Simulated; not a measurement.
## C(111) slab, H on the bottom face (176 atoms): a reference run and its variants

The cell holds 176 atoms: 160 C and 16 H. Cell: a = 10.089 Å, b = 10.089 Å, c = 21.842 Å, α = 90.0°, β = 90.0°, γ = 120.0°. It derives from C (diamond-structure). Diamond-structure C (a = 3.567 Å), (111) slab of 10 atomic planes, 4 x 4 surface cells, H on the broken bonds of the bottom face, 12 Å of vacuum; displaced by a Gaussian of 0.02 Å. Regions: slab, 160 atoms (160 C); hydrogen, 16 atoms (16 H). Vacuum lies along c.

Geometry: as in the input.

Reference run: Kohn-Sham DFT, PBE+D4, PAW (set soft_2), plane waves, cutoff 420 eV, k-mesh 2×2×1, fermi-dirac smearing of 0.05 eV.

```
r.m.s. force component                           : 1.399 eV/Å
spacing of highest filled and lowest empty level : 0.0042 eV
SCF cycles                                       : 26
time                                             : 6.5 min on 4 threads of Arm Neoverse V2, shared host
```

**Question.** The same geometry is run again with each of these changes. How far do the results move, and how long does each run take?
- cutoff 600 eV
- isolated slab (cell lengthened by the program)
- functional LDA (no dispersion)
- k-mesh 3×3×1
- Γ point alone
- cutoff 250 eV
- rPW86 exchange with PBE correlation+rVV10
- support functions low

Each row is set against the plane-wave reference (Kohn-Sham DFT, PBE+D4, PAW (set soft_2), plane waves; r.m.s. force component 1.40 eV/Å). Energies are set beside the reference only for runs with its functional, potentials and electron count. Times are for 4 threads of Arm Neoverse V2, shared host. The reference's time includes the DOS, ELF and grids, which some other runs skip.

```csv
run,"Δ force, r.m.s. (meV/Å)",share of r.m.s. force (%),Δ energy (meV/atom),cycles,time,host memory (GiB)
reference,-,-,-,26,6.5 min,9.9
cutoff 600 eV,1.93,0.138,-3.44,25,11 min,11
isolated slab (cell lengthened by the program),15,1.07,1.89,24,15 min,12
functional LDA (no dispersion),105,7.53,-,26,6.2 min,9.7
k-mesh 3×3×1,2.66,0.190,-0.249,27,19 min,9.3
Γ point alone,42.9,3.06,32.2,28,86 s,2.7
cutoff 250 eV,141,10.0,389,24,3.8 min,7.9
rPW86 exchange with PBE correlation+rVV10,73.7,5.27,-,26,7.1 min,10
support functions low,2.22,0.159,-3.87,24,6.5 min,4.3
```

Among the changes of functional, dispersion, potentials or spin set against this reference, functional LDA (no dispersion) moves the forces most, by 105 meV/Å r.m.s. (7.5 %). Among numerical settings the force difference runs from 1.9 meV/Å (cutoff 600 eV) to 141 meV/Å (cutoff 250 eV). Differences between support functions and plane waves include what basis error the plane-wave run still has. The slab bears a dipole and has periodic images along its normal, so a spurious field crosses the vacuum. The main run has no spin polarisation, so any moments at edges, vacancies or dangling bonds can't form in it.

[Logs are printed without paths, hosts, clocks, repeated set-up lines and the standing remarks that a program may print on its own settings, such as how far it seeks lower states.]

[Hosts, paths, dates, database ids (printed as entryN), source tags and the programs' standing remarks are cut or masked in the printed files.]
